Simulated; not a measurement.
# Cr(100) / 2 × (2 Ir(100), 2 Cr(100)) / Cr(100): do interface resistances add?, part 2 of 2

Do coherent reflections add up in Cr(100) / 2 × (2 Ir(100), 2 Cr(100)) / Cr(100)?

unnamed code; plane-wave DFT, PBE, PAW files; ballistic transport by layer matching (Landauer), zero bias.

So far. Step 2 (With 2 films): The lead's potential steps by 3.2 meV from period to period, small in itself. The program estimates the junction's conductance to 7 % from the k-mesh, 3.1 % from the leads' distance from neutral and 601 % from their steps; more lead layers would test the latter. Step 3 (With 3 films, bilayers 3): The conductance of the junction is 3.8e14 S/m², 14 % under the 4.4e14 S/m² of the last finished run, no more than the error estimates, leads' steps apart, of 7 and 7.9 % together.

## (4) With 4 films, bilayers 4

The stack now holds 4 films; the k-mesh follows the cell, and the energies span -0.27 to 0.27 eV.

System of this step: Cr(100) / 4 × (2 Ir(100), 2 Cr(100)) / Cr(100). The cell holds 26 atoms: 18 Cr and 8 Ir. Cell: a = 2.884 Å, b = 2.884 Å, c = 39.565 Å, α = 90.0°, β = 90.0°, γ = 90.0°. It derives from Cr and Ir. Regions: lead, 12 atoms (12 Cr); films, 14 atoms (8 Ir and 6 Cr). The structure is stacked along c, and the current runs across the ab planes.

File input.yaml:

```yaml
crystal:
  lattice:
    - [2.8839, 0.0, 0.0]
    - [0.0, 2.8839, 0.0]
    - [0.0, 0.0, 39.5651488267]
  atoms:
    - { symbol: Cr, position: [0.0, 0.0, 0.0182224766] }
    - { symbol: Cr, position: [0.5, 0.5, 0.0546674299] }
    - { symbol: Cr, position: [0.0, 0.0, 0.0911123832] }
    - { symbol: Cr, position: [0.5, 0.5, 0.1275573364] }
    - { symbol: Cr, position: [0.0, 0.0, 0.1640022897] }
    - { symbol: Cr, position: [0.5, 0.5, 0.200447243] }
    - { symbol: Ir, position: [0.0, 0.0, 0.2401691472] }
    - { symbol: Ir, position: [0.5, 0.5, 0.2831680023] }
    - { symbol: Cr, position: [0.0, 0.0, 0.3228899065] }
    - { symbol: Cr, position: [0.5, 0.5, 0.3593348598] }
    - { symbol: Ir, position: [0.0, 0.0, 0.399056764] }
    - { symbol: Ir, position: [0.5, 0.5, 0.4420556192] }
    - { symbol: Cr, position: [0.0, 0.0, 0.4817775234] }
    - { symbol: Cr, position: [0.5, 0.5, 0.5182224766] }
    - { symbol: Ir, position: [0.0, 0.0, 0.5579443808] }
    - { symbol: Ir, position: [0.5, 0.5, 0.600943236] }
    - { symbol: Cr, position: [0.0, 0.0, 0.6406651402] }
    - { symbol: Cr, position: [0.5, 0.5, 0.6771100935] }
    - { symbol: Ir, position: [0.0, 0.0, 0.7168319977] }
    - { symbol: Ir, position: [0.5, 0.5, 0.7598308528] }
    - { symbol: Cr, position: [0.0, 0.0, 0.799552757] }
    - { symbol: Cr, position: [0.5, 0.5, 0.8359977103] }
    - { symbol: Cr, position: [0.0, 0.0, 0.8724426636] }
    - { symbol: Cr, position: [0.5, 0.5, 0.9088876168] }
    - { symbol: Cr, position: [0.0, 0.0, 0.9453325701] }
    - { symbol: Cr, position: [0.5, 0.5, 0.9817775234] }
kpoints:
  mp_grid: { grid: [13, 13, 1] }
hamiltonian:
  xc: pbe
scf:
  occupations: { method: fermi_dirac, width: 0.1 }
output:
  transmission:
    leads: [[0, 1]]
    kmesh: [26, 26]
    e_range: [-0.27, 0.27]
    de: 0.036
  write_potential: true
  write_density: true
  volumetric_format: npy
```

Run with:

```bash
> dft run input.yaml --threads 4 --pin off --max-ram 8192MiB --backend cpu --events-out ev --progress --plain --runs-dir out
```

Numbers of over 12 decimals in the logs are rounded to 6 here.

Log:

```text
[...]
Crystal: 26 atoms, lattice volume = 329.059 Å³
Basis set: ecut = 420 eV, 6393 PW (Γ)
Bands: 233, of which v1, the nominal top of the filled ones, is band 194 counted from 1 (193 counted from 0)
Symmetry: 16 space group operations
[...]
k-points: 28 of 169
[...]
--- Transmission ---
  basis      : 69 plane waves across, 59 finite elements along
  points     : 105, standing for a mesh of 26 x 26
[...]
filled         : 24.1 meV under the level at which it is neutral
    channels       : 1.334320e0 a spin
[...]
slowest decay  : 0.0659 /Å at (0.4231, 0.3846)
  junction   : crystal 0 to crystal 0, 0.70 to 38.82 Å
    transmission   : 3.792011e-1 a spin
[...]
resistance     : 1.9331e-3 Ω µm² beyond half of each lead's own
[key lines of the parts left out:]
SCF converged after 9 iterations
Free energy (F): -156279.003254 eV
Fermi energy:    21.161125 eV
```

Wall time 80 s (4 threads of AMD EPYC 9R45, shared host); peak memory 2.7 GiB.

Numbers from this step:

```
free energy                                                                : -156279.0033 eV
energy at zero smearing                                                    : -156278.4177 eV
Fermi energy                                                               : 21.16 eV
lead conductance per cell                                                  : 1.325 G₀
conductance of the junction                                                : 3.65e14 S/m²
junction conductance per cell                                              : 0.3913 G₀
estimated errors of the junction's conductance                             : 1.3, 3.6, 7.1, 1840, 3.1 % (energy step, band edges, k-mesh, leads' steps, distance from neutral)
area resistance that the stack adds (contact term taken off, spin by spin) : 1.933 fΩ m²
```

Per spin. The transmission, zone mean by energy, zero at the Fermi level:

```csv
energy (eV),"transmission, zone mean"
-0.270,0.284
-0.234,0.300
-0.198,0.328
-0.162,0.312
-0.126,0.353
-0.090,0.355
-0.054,0.357
-0.018,0.388
0.018,0.379
0.054,0.468
0.090,0.419
0.126,0.416
0.162,0.481
0.198,0.402
0.234,0.344
0.270,0.328
```

The conductance of the junction is 3.6e14 S/m², 3.8 % under the 3.8e14 S/m² of the last finished run, within the error estimates, leads' steps apart, of 7.9 and 7.1 %. The estimate from the leads' steps, 1840 %, is larger still.

## (5) With 5 films, bilayers 5

The stack now holds 5 films; the k-mesh follows the cell, and the energies span -0.27 to 0.27 eV.

System of this step: Cr(100) / 5 × (2 Ir(100), 2 Cr(100)) / Cr(100). The cell holds 30 atoms: 20 Cr and 10 Ir. Its edges and angles: a = 2.884 Å, b = 2.884 Å, c = 45.852 Å, α = 90.0°, β = 90.0°, γ = 90.0°. It derives from Cr and Ir. Regions: lead, 12 atoms (12 Cr); films, 18 atoms (10 Ir and 8 Cr). The structure is stacked along c, and the current runs across the ab planes.

File input.yaml:

```yaml
crystal:
  lattice:
    - [2.8839, 0.0, 0.0]
    - [0.0, 2.8839, 0.0]
    - [0.0, 0.0, 45.8515610334]
  atoms:
    - { symbol: Cr, position: [0.0, 0.0, 0.0157241102] }
    - { symbol: Cr, position: [0.5, 0.5, 0.0471723307] }
    - { symbol: Cr, position: [0.0, 0.0, 0.0786205512] }
    - { symbol: Cr, position: [0.5, 0.5, 0.1100687716] }
    - { symbol: Cr, position: [0.0, 0.0, 0.1415169921] }
    - { symbol: Cr, position: [0.5, 0.5, 0.1729652126] }
    - { symbol: Ir, position: [0.0, 0.0, 0.2072411023] }
    - { symbol: Ir, position: [0.5, 0.5, 0.2443446614] }
    - { symbol: Cr, position: [0.0, 0.0, 0.2786205512] }
    - { symbol: Cr, position: [0.5, 0.5, 0.3100687716] }
    - { symbol: Ir, position: [0.0, 0.0, 0.3443446614] }
    - { symbol: Ir, position: [0.5, 0.5, 0.3814482205] }
    - { symbol: Cr, position: [0.0, 0.0, 0.4157241102] }
    - { symbol: Cr, position: [0.5, 0.5, 0.4471723307] }
    - { symbol: Ir, position: [0.0, 0.0, 0.4814482205] }
    - { symbol: Ir, position: [0.5, 0.5, 0.5185517795] }
    - { symbol: Cr, position: [0.0, 0.0, 0.5528276693] }
    - { symbol: Cr, position: [0.5, 0.5, 0.5842758898] }
    - { symbol: Ir, position: [0.0, 0.0, 0.6185517795] }
    - { symbol: Ir, position: [0.5, 0.5, 0.6556553386] }
    - { symbol: Cr, position: [0.0, 0.0, 0.6899312284] }
    - { symbol: Cr, position: [0.5, 0.5, 0.7213794488] }
    - { symbol: Ir, position: [0.0, 0.0, 0.7556553386] }
    - { symbol: Ir, position: [0.5, 0.5, 0.7927588977] }
    - { symbol: Cr, position: [0.0, 0.0, 0.8270347874] }
    - { symbol: Cr, position: [0.5, 0.5, 0.8584830079] }
    - { symbol: Cr, position: [0.0, 0.0, 0.8899312284] }
    - { symbol: Cr, position: [0.5, 0.5, 0.9213794488] }
    - { symbol: Cr, position: [0.0, 0.0, 0.9528276693] }
    - { symbol: Cr, position: [0.5, 0.5, 0.9842758898] }
kpoints:
  mp_grid: { grid: [13, 13, 1] }
hamiltonian:
  xc: pbe
scf:
  occupations: { method: fermi_dirac, width: 0.1 }
output:
  transmission:
    leads: [[0, 1]]
    kmesh: [26, 26]
    e_range: [-0.27, 0.27]
    de: 0.036
  write_potential: true
  write_density: true
  volumetric_format: npy
```

Log:

```text
[...]
Crystal: 30 atoms, lattice volume = 381.342 Å³
Basis set: ecut = 420 eV, 7397 PW (Γ)
Bands: 270, of which v1, the nominal top of the filled ones, is band 225 counted from 1 (224 counted from 0)
Symmetry: 16 space group operations
[...]
k-points: 28 of 169
[...]
--- Transmission ---
  basis      : 69 plane waves across, 70 finite elements along
  points     : 105, standing for a mesh of 26 x 26
[...]
filled         : 23.4 meV under the level at which it is neutral
    channels       : 1.334320e0 a spin
[...]
slowest decay  : 0.0663 /Å at (0.4231, 0.3846)
  junction   : crystal 0 to crystal 0, 0.70 to 45.11 Å
    transmission   : 3.925862e-1 a spin
[...]
resistance     : 2.0639e-3 Ω µm² beyond half of each lead's own
[key lines of the parts left out:]
SCF converged after 9 iterations
Free energy (F): -186904.371764 eV
Fermi energy:    21.361831 eV
```

Run time: 92 s. Hardware: 4 threads; peak memory 3.4 GiB; 5.4 min of CPU time.

Numbers from this step:

```yaml
free_energy: -186904.3718 eV
energy_at_zero_smearing: -186903.6676 eV
fermi_energy: 21.36 eV
ballistic_conductance_of_the_lead: 1.24e15 S/m²
lead_conductance_per_cell: 1.326 G₀
conductance_of_the_junction: 3.48e14 S/m²
junction_conductance_per_cell: 0.3736 G₀
estimated_errors_of_the_junction_s_conductance: 0.6, 4.8, 6.8, 454.4, 1.4 % (energy step, band edges, k-mesh, leads' steps, distance from neutral)
area_resistance_that_the_stack_adds_contact_term_taken_off_spin_by_spin: 2.064 fΩ m²
```

Per spin. Table of transmission, zone mean by energy, zero at the Fermi level:

```csv
energy (eV),"transmission, zone mean"
-0.270,0.295
-0.234,0.283
-0.198,0.317
-0.162,0.298
-0.126,0.341
-0.090,0.325
-0.054,0.334
-0.018,0.393
0.018,0.393
0.054,0.382
0.090,0.425
0.126,0.434
0.162,0.442
0.198,0.397
0.234,0.343
0.270,0.303
```

The conductance of the junction is 3.5e14 S/m², 4.5 % under the 3.6e14 S/m² of the last finished run, within the error estimates, leads' steps apart, of 7.1 and 6.8 %. The estimate from the leads' steps, 454 %, is larger still.

## (6) Cost and result by level

Times are for 4 threads of AMD EPYC 9R45, shared host. The series side by side:

```csv
no.,bilayers,"area resistance that the stack adds (contact term taken off, spin by spin) (fΩ m²)",conductance of the junction (S/m²),time,memory (GiB)
1,2,1.468,4.39e14,1.9 min,1.5
2,3,1.829,3.79e14,67 s,2.1
3,4,1.933,3.65e14,80 s,2.7
4,5,2.064,3.48e14,92 s,3.4
```

## (7) With 3 films

A repeat with a deliberate mistake in the input, to see how the program answers it.

This step: plane-wave DFT, PBE, PAW files; ballistic transport by layer matching (Landauer), zero bias; changed: output.transmission.temperature = 0.5, scf.max_iter = 60.

System of this step: Cr(100) / 3 × (2 Ir(100), 2 Cr(100)) / Cr(100). The cell holds 22 atoms: 16 Cr and 6 Ir. Its edges and angles: a = 2.884 Å, b = 2.884 Å, c = 33.279 Å, α = 90.0°, β = 90.0°, γ = 90.0°. It derives from Cr and Ir. Regions: lead, 12 atoms (12 Cr); films, 10 atoms (6 Ir and 4 Cr). The structure is stacked along c, and the current runs across the ab planes.

File input.yaml:

```yaml
crystal:
  lattice:
    - [2.8839, 0.0, 0.0]
    - [0.0, 2.8839, 0.0]
    - [0.0, 0.0, 33.27873662]
  atoms:
    - { symbol: Cr, position: [0.0, 0.0, 0.0216647347] }
    - { symbol: Cr, position: [0.5, 0.5, 0.0649942041] }
    - { symbol: Cr, position: [0.0, 0.0, 0.1083236735] }
    - { symbol: Cr, position: [0.5, 0.5, 0.1516531429] }
    - { symbol: Cr, position: [0.0, 0.0, 0.1949826123] }
    - { symbol: Cr, position: [0.5, 0.5, 0.2383120817] }
    - { symbol: Ir, position: [0.0, 0.0, 0.2855375239] }
    - { symbol: Ir, position: [0.5, 0.5, 0.3366589388] }
    - { symbol: Cr, position: [0.0, 0.0, 0.383884381] }
    - { symbol: Cr, position: [0.5, 0.5, 0.4272138504] }
    - { symbol: Ir, position: [0.0, 0.0, 0.4744392925] }
    - { symbol: Ir, position: [0.5, 0.5, 0.5255607075] }
    - { symbol: Cr, position: [0.0, 0.0, 0.5727861496] }
    - { symbol: Cr, position: [0.5, 0.5, 0.616115619] }
    - { symbol: Ir, position: [0.0, 0.0, 0.6633410612] }
    - { symbol: Ir, position: [0.5, 0.5, 0.7144624761] }
    - { symbol: Cr, position: [0.0, 0.0, 0.7616879183] }
    - { symbol: Cr, position: [0.5, 0.5, 0.8050173877] }
    - { symbol: Cr, position: [0.0, 0.0, 0.8483468571] }
    - { symbol: Cr, position: [0.5, 0.5, 0.8916763265] }
    - { symbol: Cr, position: [0.0, 0.0, 0.9350057959] }
    - { symbol: Cr, position: [0.5, 0.5, 0.9783352653] }
kpoints:
  mp_grid: { grid: [13, 13, 1] }
hamiltonian:
  xc: pbe
scf:
  occupations: { method: fermi_dirac, width: 0.1 }
  max_iter: 60
output:
  transmission:
    leads: [[0, 1]]
    kmesh: [26, 26]
    e_range: [-0.27, 0.27]
    de: 0.036
    temperature: 0.5
  write_potential: true
  write_density: true
  volumetric_format: npy
```

Log:

```text
Error: invalid value for `output.transmission.temperature`: must be finite and ≥ 1.2; got 0.5 K
```

Wall time 0.04 s (4 threads); peak memory 0.095 GiB.

The input was rejected at the start.

The program's message: “Error: invalid value for `output.transmission.temperature`: must be finite and ≥ 1.2; got 0.5 K”

The change that led to it: output.transmission.temperature = 0.5.

## (8) What came out

| Item | Value |
| --- | --- |
| area resistance, 2 films | 1.47 fΩ m² |
| area resistance, 3 films | 1.83 fΩ m² |
| area resistance, 4 films | 1.93 fΩ m² |
| area resistance, 5 films | 2.06 fΩ m² |

In words: The stack adds 1.5 fΩ m² with 2 films and 2.1 fΩ m² with 5. From 3 films on no step exceeds the two runs' error estimates together, so further interfaces add little that these runs resolve. Atoms sit on ideal sites and aren't relaxed. Spin-orbit coupling is left out, which matters for Ir. The runs have no spin polarisation, although Cr can order magnetically, which would change the channels. The program's estimate of the error from the leads' steps alone runs to 1840 %, although the steps are small; only longer leads would test it. Ir(100) is stretched by 6.2 % in plane to fit Cr(100), at its own atomic volume.

[Logs are printed without paths, hosts, clocks, repeated set-up lines and the standing remarks that a program may print on its own settings, such as how far it seeks lower states.]

[Hosts, paths, dates, database ids (printed as entryN), source tags and the programs' standing remarks are cut or masked in the printed files.]
